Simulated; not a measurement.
# InCl3 monolayer in a perpendicular field, part 4 of 4

Wanted: the out-of-plane response of the InCl3 monolayer. A positive field points along +c.

Plane-wave DFT, PBE-D4, built-in PAW (the session's first sound run).

So far. Step 13 (With spin-orbit coupling, k-mesh 6×6×1): The gap is 3.84 eV, with the valence edge 8.14 eV and the conduction edge 4.30 eV under the upper vacuum level. Step 14 (With spin-orbit coupling, k-mesh 6×6×1, field 0.2 V/Å): The dipole is 0.161 e·Å, and the gap 3.818 eV.

### Step 15. A changed input

This step: plane-wave DFT, PBE-D4, built-in PAW.

An input spoilt on purpose, to show how the run answers: it repeats the earlier run at 0.03 V/Å with efield.axis from 3 to 0, and scf.max_iter set to 75.

The input, input.yaml:

```yaml
crystal:
  lattice:
    - [6.4585852738, 0.0, 0.0]
    - [-3.2292926369, 5.5932989197, 0.0]
    - [0.0, 0.0, 20.9136848126]
  atoms:
    - { symbol: Cl, position: [0.6471219803, 0.0, 0.4303402332] }
    - { symbol: Cl, position: [0.0, 0.6471219803, 0.4303402332] }
    - { symbol: Cl, position: [0.3528780197, 0.3528780197, 0.4303402332] }
    - { symbol: In, position: [0.3333333333, 0.6666666667, 0.5] }
    - { symbol: In, position: [0.6666666667, 0.3333333333, 0.5] }
    - { symbol: Cl, position: [0.3528780197, 0.0, 0.5696597668] }
    - { symbol: Cl, position: [0.0, 0.3528780197, 0.5696597668] }
    - { symbol: Cl, position: [0.6471219803, 0.6471219803, 0.5696597668] }
kpoints:
  mp_grid: { grid: [12, 12, 1] }
  band_path:
    path: [[0, 0, 0], [0.5, 0, 0], [0.33333333, 0.33333333, 0], [0, 0, 0]]
    npoints: 16
hamiltonian:
  xc: pbe
  dispersion: d4
scf:
  occupations: { method: fermi_dirac, width: 0.02585 }
  convergence: { dr2_threshold: 1.0e-10 }
  max_iter: 75
efield:
  axis: 0
  dipole_correction: true
  ramp_position: 0.97
  ramp_width: 0.06
  amplitude: 0.03
output:
  write_potential: true
  write_density: true
  volumetric_format: npy
```

Started as:

```console
dft run input.yaml --threads 4 --pin off --max-ram 6144MiB --backend cpu --events-out ev --progress --plain --runs-dir out
```

Numbers of over 12 decimals in the logs are rounded to 6 here.

Output:

```text
Error: invalid value for `efield.axis`: must be in [1, 3]; got 0
```

Elapsed: 0.02 s, on 4 threads of Intel Xeon 6975P-C (Granite Rapids), shared host; peak memory 0.057 GiB.

The input was rejected at the start.

The program's message: “Error: invalid value for `efield.axis`: must be in [1, 3]; got 0”

The fault put into the input: an axis of 0, outside the range 1 to 3.

### Step 16. The same run with other settings

This step: plane-wave DFT, PBE-D4, built-in PAW, but for the change named below.

Another changed input: it repeats the earlier run at 0.03 V/Å with hamiltonian.xc from pbe to rpbe and scf.convergence.dr2_threshold from 1e-10 to 1e-11.

Changes to input.yaml since step 15:

```diff
@@ -20,3 +20,3 @@
 hamiltonian:
-  xc: pbe
+  xc: rpbe
   dispersion: d4
@@ -24,6 +24,5 @@
   occupations: { method: fermi_dirac, width: 0.02585 }
-  convergence: { dr2_threshold: 1.0e-10 }
-  max_iter: 75
+  convergence: { dr2_threshold: 1.0e-11 }
 efield:
-  axis: 0
+  axis: 3
   dipole_correction: true
```

Output:

```text
[...]
Crystal: 8 atoms, lattice volume = 755.503 Å³
Basis set: ecut = 420 eV, 14805 PW (Γ)
Bands: 42, of which v1, the nominal top of the filled ones, is band 34 counted from 1 (33 counted from 0)
Symmetry: 6 space group operations
k-points: 19 of 144 (time reversal used)
[...]
SCF iter   1: F=—  HF=-17725.068586 eV  |F-HF|=—  |Δ(HF+E_count)|=         —  Δρ=1.93e-2  dr2=4.69e0  ethr=3.10e-3  p=0.028 e·Å  D=6.64e-3 V/Å  ΔV_dip=-0.14 eV  dr2_dipole=2.61e-5  V_vac-E_F(+/−)=6.60/6.17 eV  ⟨swp⟩=9.4  Hψ=3753  notcnv=0
[...]
SCF iter  12: F=-17723.663111 eV  HF=-17723.663111 eV  |F-HF|=2.18e-11  |Δ(HF+E_count)|=  1.09e-10  Δρ=1.25e-8  dr2=1.26e-12  ethr=1.00e-12  p=0.024 e·Å  D=5.74e-3 V/Å  ΔV_dip=-0.12 eV  dr2_dipole=4.55e-16  V_vac-E_F(+/−)=6.29/5.84 eV  ⟨swp⟩=16.5  Hψ=3306  notcnv=0
SCF 1 converged in 12 iterations: F = -17723.663111 eV  dr2 = 1.26e-12
[...]
SCF converged after 12 iterations
Free energy (F): -17723.663111 eV
[...]
Internal energy: -17723.663111 eV  (E = F + TS)
E sigma→0 (E₀):  -17723.663111 eV
Fermi energy:    -3.240532 eV
Dipole field:    D = 0.005744 V/Å  (p = 0.023983 e·Å, saw-weighted, corrected)
Work function:   not extracted (applied field tilts the vacuum); planar V_es + V_field profile in the machine report
[...]
--- Band table (eV; the first three rows and the last of 19) ---
  k-point 0: bands = [... 30 lower, -5.3885, -5.3885, -5.2834, -5.2834, -1.3031, -0.8698, 1.4891, 2.3485, ... 4 higher]
  k-point 1: bands = [... 30 lower, -5.4512, -5.4171, -5.2913, -5.2783, -1.2638, -0.8732, 1.5560, 2.3449, ... 4 higher]
  k-point 2: bands = [... 30 lower, -5.5591, -5.4659, -5.3139, -5.2900, -1.1652, -0.8845, 1.7360, 2.3207, ... 4 higher]
  k-point 18: bands = [... 30 lower, -5.5989, -5.3800, -5.2830, -5.2830, -0.9633, -0.9633, 2.0422, 2.0422, ... 4 higher]
```

It took 20 s on 4 threads; peak memory 1.6 GiB.

Numbers from this step:

| Quantity | Value |
| --- | --- |
| gap on the k-mesh | 3.963 eV |
| dipole along the normal | 0.02398 e·Å |
| gap along the path | 3.961 eV |
| smallest direct gap along the path | 3.980 eV |
| gap, the smaller of path and mesh | 3.961 eV |

Electronic bands along the path, in eV, zero at the Fermi level of the run, which the smearing sets inside the gap:

```csv
point,band 31,band 32,band 33,band 34,band 35,band 36,band 37,band 38
Γ,-2.15,-2.15,-2.04,-2.04,1.94,2.37,4.73,5.59
halfway,-2.27,-2.21,-2.11,-2.08,2.19,2.34,5.21,5.54
M,-2.27,-2.25,-2.17,-2.05,2.20,2.42,5.38,5.66
halfway,-2.32,-2.15,-2.14,-2.03,2.22,2.36,5.36,5.38
K,-2.36,-2.14,-2.04,-2.04,2.28,2.28,5.28,5.28
halfway,-2.29,-2.19,-2.15,-2.03,2.23,2.32,5.22,5.61
Γ,-2.15,-2.15,-2.04,-2.04,1.94,2.37,4.73,5.59
```

```csv
quantity,this run,earlier run,difference
dipole along the normal (e·Å),0.02398,0.02408,-9.3e-5
gap along the path (eV),3.961,3.855,0.11
smallest direct gap along the path (eV),3.980,3.875,0.11
gap on the k-mesh (eV),3.963,3.857,0.11
```

What moves beyond 0.01 in its unit (for the dipole 0.5 % and 5e-5 e·Å): gap on the k-mesh (+0.106 eV), gap along the path (+0.106 eV) and smallest direct gap along the path (+0.106 eV).

### Step 17. Summary of results

```
gap without field                             : 3.86 eV
ionisation energy, upper face                 : 8.16 eV
electron affinity, upper face                 : 4.30 eV
equivalent conductor thickness, atoms held    : 4.02 Å
equivalent conductor thickness, atoms relaxed : 4.42 Å
```

In words: The induced dipole equals that of a perfect conductor 4.02 Å thick, while the outer atoms lie 2.91 Å apart; an out-of-plane ε follows only once a thickness t is chosen, by 1 − 1/ε = 4.02 Å / t. The gap goes from 3.86 eV to 3.83 eV at -0.25 V/Å. Letting the atoms follow the field adds 0.40 Å to the equivalent conductor thickness: the ionic part of the response. Semilocal functionals give gaps that are too small, and excitons are not included. The field series itself is without spin-orbit coupling.

[Logs are printed without paths, hosts, clocks, repeated set-up lines and the standing remarks that a program may print on its own settings, such as how far it seeks lower states.]

[Hosts, paths, dates, database ids (printed as entryN), source tags and the programs' standing remarks are cut or masked in the printed files.]

[Maps of the electrostatic potential energy from the program leave out the sawtooth potential of an applied field or a dipole correction, so their vacuum need not be flat; planar profiles and work functions include it.]
